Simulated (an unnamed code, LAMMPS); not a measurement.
# Glassy 68TiO2-32SiO2 (mol %) (84 atoms): from LDA to hybrid functionals, part 2 of 2

Wanted: a ladder of functionals for glassy 68TiO2-32SiO2 (mol %) (84 atoms) at one geometry.

unnamed code; Kohn-Sham DFT, PBE, PAW (set soft_2), plane waves.

The cell: 19 Ti, 9 Si and 56 O. The quench rate of 10 K/ps is many orders above laboratory rates. The network of bonds at the start is that of the classical potential that made the cell. Sampling is at Γ alone, for a cell whose shortest periodic width is 10 Å.

So far. Step 8 (Functional PBEsol): Forces differ from the reference by 80 meV/Å r.m.s., 7.1 % of their size; the pressure by -3.9 GPa and the gap by -0.0051 eV. Step 9 (Functional B3LYP): Forces differ from the reference by 122 meV/Å r.m.s., 11 % of their size; the pressure by -2.5 GPa and the gap by +1.8 eV. It took 3.1 min and 24 cycles; the reference's time can't be set against it, since the two runs asked for unlike analyses.

### 11. The reference in detail (continued)

Electrostatic potential energy in the bc plane at fractional x = 0.681, with atoms of Ti and Si and O within 0.2 Å of it. With pseudopotentials it is smooth inside the atoms' cores, unlike the true potential.

Ten even steps from '0' (-38 eV) to '9' (11 eV), each cell a mean:
```
89999999998643478999999994002
99999999997411148999999996226
99999999987311148999999886568
89999998423532368999999863236
75468887202777789999999852125
50016445546999999999997654346
72135103789999999999961027778
98776214799999999877750028999
99998765699999998742354479999
99999840169999998410026899999
99999941269999998410026899889
89999986799999998642357887667
68999888999999999877656875223
58999888899999999997201773101
68999987899999999987202774112
89999941278998536865557887556
79999930156675001510147898633
49999985553356212400027899400
58899998742247878610048999611
44578999864468999866689999975
11258999987668999999999999862
00158999995105999999999999862
22368999995004999999999999864
66789999998546899999999997214
```
Columns run along b (10.5 Å; values clipped at the 3rd and 97th percentile), rows up along c (10.5 Å). Atoms in or near the plane, at fractional coordinates: Ti at (0.03, 0.11), Ti at (0.67, 0.57), Ti at (0.45, 0.90), Si at (0.67, 0.26), O at (0.41, 0.07), O at (0.93, 0.97), O at (0.79, 0.69), O at (0.52, 0.29), O at (0.07, 0.75), O at (0.96, 0.26).

Mean Löwdin charges: O -0.67, Si +1.71, Ti +1.36 e (they miss 0.59 % of the electrons, so they add up to more than the cell's charge). The largest share in the top eV of filled states is O p (95 % of the projected weight), and in the lowest eV of empty states Ti d (85 % of the projected weight).

### 12. Structure statistics

Bonds and neighbours are counted at the geometry of the runs.

Density 2.97 g/cm³, 13.71 Å³ an atom.

g(r), total and by pair (bins of 0.2 Å):

| r (Å) | total | O-O | O-Ti | O-Si | Ti-Ti | Ti-Si | Si-Si |
| --- | --- | --- | --- | --- | --- | --- | --- |
| 1.50 | 0.69 | 0.00 | 0.00 | 4.83 | 0.00 | 0.00 | 0.00 |
| 1.70 | 2.60 | 0.00 | 4.98 | 7.67 | 0.00 | 0.00 | 0.00 |
| 1.90 | 1.50 | 0.00 | 4.99 | 0.00 | 0.00 | 0.00 | 0.00 |
| 2.10 | 0.12 | 0.00 | 0.40 | 0.00 | 0.00 | 0.00 | 0.00 |
| 2.30 | 0.05 | 0.05 | 0.08 | 0.00 | 0.00 | 0.00 | 0.00 |
| 2.50 | 0.51 | 1.05 | 0.14 | 0.00 | 0.00 | 0.00 | 0.00 |
| 2.70 | 1.22 | 2.70 | 0.06 | 0.00 | 0.00 | 0.00 | 0.00 |
| 2.90 | 1.08 | 2.29 | 0.15 | 0.00 | 0.00 | 0.30 | 0.00 |
| 3.10 | 0.88 | 1.36 | 0.27 | 0.38 | 0.77 | 1.64 | 1.12 |
| 3.30 | 0.94 | 1.07 | 0.35 | 0.32 | 0.91 | 4.90 | 2.14 |
| 3.50 | 1.01 | 0.67 | 0.67 | 1.42 | 4.80 | 1.33 | 0.00 |
| 3.70 | 0.86 | 0.81 | 0.96 | 1.19 | 0.19 | 0.40 | 0.80 |
| 3.90 | 1.14 | 0.78 | 1.75 | 1.67 | 0.17 | 0.52 | 0.00 |
| 4.10 | 1.23 | 0.54 | 1.71 | 2.44 | 1.05 | 0.95 | 2.71 |
| 4.30 | 1.27 | 0.70 | 1.81 | 1.97 | 0.83 | 1.45 | 1.20 |
| 4.50 | 1.10 | 0.69 | 1.85 | 0.81 | 0.87 | 1.20 | 1.64 |
| 4.70 | 0.96 | 0.89 | 0.99 | 1.07 | 1.03 | 1.09 | 1.03 |
| 4.90 | 1.06 | 1.25 | 0.86 | 0.68 | 1.60 | 1.00 | 1.38 |
| 5.10 | 1.00 | 1.37 | 0.58 | 0.42 | 1.46 | 1.03 | 2.61 |

Bonds by pair of elements; cutoffs follow the first minimum of g(r), held within bounds set by covalent radii, and pairs that aren't listed don't count as bonded:

| pair A-B | cutoff (Å) | bonds | mean length (Å) | spread (Å) | shortest (Å) | B about A | A about B |
| --- | --- | --- | --- | --- | --- | --- | --- |
| O-Ti | 2.64 | 83 | 1.85 | 0.132 | 1.65 | 1.48 | 4.37 |
| O-Si | 2.12 | 36 | 1.62 | 0.053 | 1.52 | 0.643 | 4 |

How many atoms have how many bonded neighbours:

| element | mean | 2 | 3 | 4 | 5 |
| --- | --- | --- | --- | --- | --- |
| O | 2.12 | 49 | 7 | 0 | 0 |
| Si | 4 | 0 | 0 | 9 | 0 |
| Ti | 4.37 | 0 | 0 | 12 | 7 |

Oxygen atoms by the number of network formers (Si, P, Ge, B, Al, As, Ga) bound to them:

| network formers bound to O | O atoms | per cent |
| --- | --- | --- |
| 0 | 23 | 41.1 |
| 1 | 30 | 53.6 |
| 2 | 3 | 5.4 |

Network units: each former by its oxygen neighbours and how many of them bridge to another former:

| former | O neighbours | bridging O | atoms |
| --- | --- | --- | --- |
| Si | 4 | 0 | 3 |
| Si | 4 | 1 | 6 |

Rings of the network by King's shortest-path rule, up to 12 atoms, one path for each pair of neighbours; H, halogens, alkali and alkaline-earth atoms are left out, and the last column divides by all other atoms, bonded or not:

| ring size (atoms) | rings | per network atom |
| --- | --- | --- |
| 4 | 3 | 0.036 |
| 6 | 2 | 0.024 |
| 8 | 8 | 0.095 |
| 10 | 29 | 0.345 |
| 12 | 22 | 0.262 |

First main peaks of g(r), for some of the pairs, lie near 2.7 Å (O-O), 1.8 Å (O-Ti), 1.6 Å (O-Si), 3.5 Å (Ti-Ti) and 3.3 Å (Ti-Si). With the cutoffs above, 88 % of O atoms have 2, all Si atoms have 4 and 63 % of Ti atoms have 4 bonded neighbours. Counting bonds to Si alone, not to Ti, 5 % of the oxygens join two of these atoms and 54 % one; 41 % join none. The commonest Si unit has 4 oxygens, 1 of them shared with other formers (6 of 9 atoms). Rings of 10 atoms are the most common (45 % of those counted); sizes run from 4 to 12, where the search stops.

A closer look about O55, whose charge lies farthest from its element's mean: 10 atoms, nearest first, numbered in the order of the input, with positions taken from that point.

| atom | x | y | z | distance (Å) | bonds | Löwdin charge (e) | Fx | Fy | Fz (eV/Å) |
| --- | --- | --- | --- | --- | --- | --- | --- | --- | --- |
| O55 | 0.00 | 0.00 | 0.00 | 0.00 | 2 | -0.82 | 0.89 | -0.04 | 1.74 |
| Si22 | -0.83 | -0.35 | -1.34 | 1.62 | 4 | 1.72 | 1.91 | 1.30 | 1.32 |
| Si27 | 0.79 | -0.58 | 1.42 | 1.72 | 4 | 1.71 | -1.98 | 0.57 | -2.24 |
| O36 | -1.07 | -1.88 | -1.24 | 2.50 | 3 | -0.76 | -1.22 | -3.01 | -0.42 |
| O69 | -2.05 | 0.66 | -1.32 | 2.52 | 2 | -0.69 | -2.01 | 0.79 | -0.98 |
| O32 | 2.31 | -0.63 | 0.99 | 2.59 | 2 | -0.71 | 2.78 | -0.39 | -0.56 |
| O82 | 0.56 | 0.59 | 2.48 | 2.61 | 2 | -0.73 | 0.12 | -0.90 | -0.17 |
| O60 | 0.00 | -0.08 | -2.67 | 2.67 | 2 | -0.72 | -0.21 | -1.09 | -0.82 |
| O58 | 0.16 | -2.01 | 1.87 | 2.75 | 2 | -0.73 | -0.13 | -0.90 | 0.15 |
| Ti13 | -2.29 | 1.93 | -0.07 | 3.00 | 4 | 1.39 | 0.02 | -1.30 | 0.24 |

The column of bonds counts only the pairs O-Ti within 2.64 Å, O-Si within 2.12 Å; other neighbours, such as metal atoms beside each other in a compound, aren't counted, and periodic images can show an atom twice.

### 13. Summary of results

| Property | Result |
| --- | --- |
| free energy per atom | -1012.9695 eV/atom |
| pressure | 8.035 GPa |
| r.m.s. force component | 1.13 eV/Å |
| gap (highest filled to lowest empty level) | 2.197 eV |
| wall time of the 7 DFT runs | 12 min |

In order of size, the gap is 2.15 eV (LDA), 2.19 eV (PBEsol), 2.20 eV (PBE), 2.51 eV (r2SCAN), 3.69 eV (HSE06), 3.95 eV (B3LYP) and 4.46 eV (PBE0). Among the changes of functional, dispersion, potentials or spin set against this reference, functional LDA moves the forces most, by 154 meV/Å r.m.s. (14 %). The gap changes by +1.49 eV with HSE06.

Between filled and empty levels lie 2.20 eV (at Γ alone); a semilocal functional tends to put such gaps too low. In a disordered cell it changes from sample to sample, and tail or defect levels can set it. With the cutoffs above, 88 % of O atoms have 2, all Si atoms have 4 and 63 % of Ti atoms have 4 bonded neighbours.

Caveats: The force components of 1.1 eV/Å r.m.s. reflect the temperature of the frame as well as the gap between the generating potential and DFT. The stress is far from hydrostatic: its diagonal is 9.6, 8.0, 6.5 GPa, compression counted positive. The classical run held zero pressure, yet DFT finds 8.0 GPa in this frame, which points to a density or bond lengths far off those of this functional.

Measured cost of this study's runs, whether or not they are used above (Ti19Si9O56, 84 atoms), on shared hosts:

| program | run | level | k-mesh | cutoff | hardware | wall time |
| --- | --- | --- | --- | --- | --- | --- |
| unnamed code | SCF and DOS | PBE | 1×1×1 | 420 eV | 4 threads of Intel Xeon Platinum 8488C (Sapphire Rapids) | 11 s |
| unnamed code | SCF and DOS | HSE06 | 1×1×1 | 420 eV | 4 threads of Intel Xeon Platinum 8488C (Sapphire Rapids) | 3.6 min |
| unnamed code | SCF and DOS | r2SCAN | 1×1×1 | 500 eV | 4 threads of Intel Xeon Platinum 8488C (Sapphire Rapids) | 30 s |
| unnamed code | SCF and DOS | LDA | 1×1×1 | 420 eV | 4 threads of Intel Xeon Platinum 8488C (Sapphire Rapids) | 11 s |
| unnamed code | SCF and DOS | PBE0 | 1×1×1 | 420 eV | 4 threads of Intel Xeon Platinum 8488C (Sapphire Rapids) | 3.7 min |
| unnamed code | SCF and DOS | PBEsol | 1×1×1 | 420 eV | 4 threads of Intel Xeon Platinum 8488C (Sapphire Rapids) | 12 s |
| unnamed code | SCF and DOS | B3LYP | 1×1×1 | 420 eV | 4 threads of Intel Xeon Platinum 8488C (Sapphire Rapids) | 3.1 min |

[Logs are printed without paths, hosts, clocks, repeated set-up lines and the standing remarks that a program may print on its own settings, such as how far it seeks lower states.]

[Hosts, paths, dates, database ids (printed as entryN), source tags and the programs' standing remarks are cut or masked in the printed files.]
